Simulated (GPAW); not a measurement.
Records of electronic-structure calculations.

```json
{"subject": "Ballistic transport through a Ga chain with one Si atom in line, from relaxation to T(E)", "lattice_ang": [[9.0, 0.0, 0.0], [0.0, 9.0, 0.0], [0.0, 0.0, 32.7838]], "atoms": [["Ga", 0.5, 0.5, 0.0389], ["Ga", 0.5, 0.5, 0.1167], ["Ga", 0.5, 0.5, 0.1945], ["Ga", 0.5, 0.5, 0.2722], ["Ga", 0.5, 0.5, 0.35], ["Ga", 0.5, 0.5, 0.4286], ["Si", 0.5, 0.5, 0.5], ["Ga", 0.5, 0.5, 0.5714], ["Ga", 0.5, 0.5, 0.65], ["Ga", 0.5, 0.5, 0.7278], ["Ga", 0.5, 0.5, 0.8055], ["Ga", 0.5, 0.5, 0.8833], ["Ga", 0.5, 0.5, 0.9611]], "method": "GPAW LCAO, PAW setups; Landauer transmission from Green's functions with principal layers (ASE), zero bias (and 2 further levels or steps)", "program": "GPAW 26.7.0", "settings_of_one_run": "DZP basis, PBE, grid spacing 0.2 Å, smearing width 0.1 eV, energies (-2, 2, 0.025) eV, broadening 0.0001 eV, 1×1×3 SCF mesh, 15 k-points along the leads, period 7.65 Å, temperature 300 K, bias (0.1, 0.2, 0.5, 1, 1.5, 2) V", "cost": "7 runs, 4.7 min in all on 1 thread of Arm Neoverse V2, shared host (the runs of this entry)", "notes": "The leads kept an estimated spacing and the cell its length, so the junction may be under some tension or compression. The geometry comes from the orbital basis, which tends to overbind, and kept the symmetry of the start, so a structure of lower symmetry may lie lower. The currents use the zero-bias T(E) throughout, which holds only while the bias is small against the distance to the nearest feature.", "results": {"conductance": "2.18 G₀", "transmission_at_the_fermi_level_mean_of_the_spins": "2.20", "thermopower": "-1.80 μV/K"}}
```

```json
{"subject": "A W chain with one N atom in line: relaxation, then transmission at several levels", "lattice_ang": [[9.0, 0.0, 0.0], [0.0, 9.0, 0.0], [0.0, 0.0, 37.1976]], "atoms": [["W", 0.5, 0.5, 0.0302], ["W", 0.5, 0.5, 0.0907], ["W", 0.5, 0.5, 0.1512], ["W", 0.5, 0.5, 0.2117], ["W", 0.5, 0.5, 0.2722], ["W", 0.5, 0.5, 0.3327], ["W", 0.5, 0.5, 0.3932], ["W", 0.5, 0.5, 0.4512], ["N", 0.5, 0.5, 0.5], ["W", 0.5, 0.5, 0.5488], ["W", 0.5, 0.5, 0.6068], ["W", 0.5, 0.5, 0.6673], ["W", 0.5, 0.5, 0.7278], ["W", 0.5, 0.5, 0.7883], ["W", 0.5, 0.5, 0.8488], ["W", 0.5, 0.5, 0.9093], ["W", 0.5, 0.5, 0.9698]], "method": "GPAW LCAO, PAW setups; Landauer transmission from Green's functions with principal layers (ASE), zero bias (and 2 further levels or steps)", "program": "GPAW 26.7.0", "settings_of_one_run": "DZP basis, PBE, grid spacing 0.18 Å, smearing width 0.1 eV, energies (-2, 2, 0.025) eV, broadening 0.0001 eV, 1×1×2 SCF mesh, 10 k-points along the leads, period 11.25 Å, temperature 300 K, bias (0.1, 0.2, 0.5, 1, 1.5, 2) V", "cost": "7 runs, 29 min in all on 1 thread of Arm Neoverse V2, shared host (the runs of this entry)", "notes": "The leads kept an estimated spacing and the cell its length, so the junction may be under some tension or compression. The geometry comes from the orbital basis, which tends to overbind, and kept the symmetry of the start, so a structure of lower symmetry may lie lower. The run had no spin polarisation, so a magnetic state, which chains and small molecules with open shells often have, wasn’t tested. Spin-orbit coupling is left out, which matters for the heavy atoms here. The currents use the zero-bias T(E) throughout, which holds only while the bias is small against the distance to the nearest feature.", "results": {"conductance": "1.89 G₀", "transmission_at_the_fermi_level_mean_of_the_spins": "1.89"}}
```

[Logs are printed without paths, hosts, clocks, repeated set-up lines and the standing remarks that a program may print on its own settings, such as how far it seeks lower states.]

[Hosts, paths, dates, database ids (printed as entryN), source tags and the programs' standing remarks are cut or masked in the printed files.]
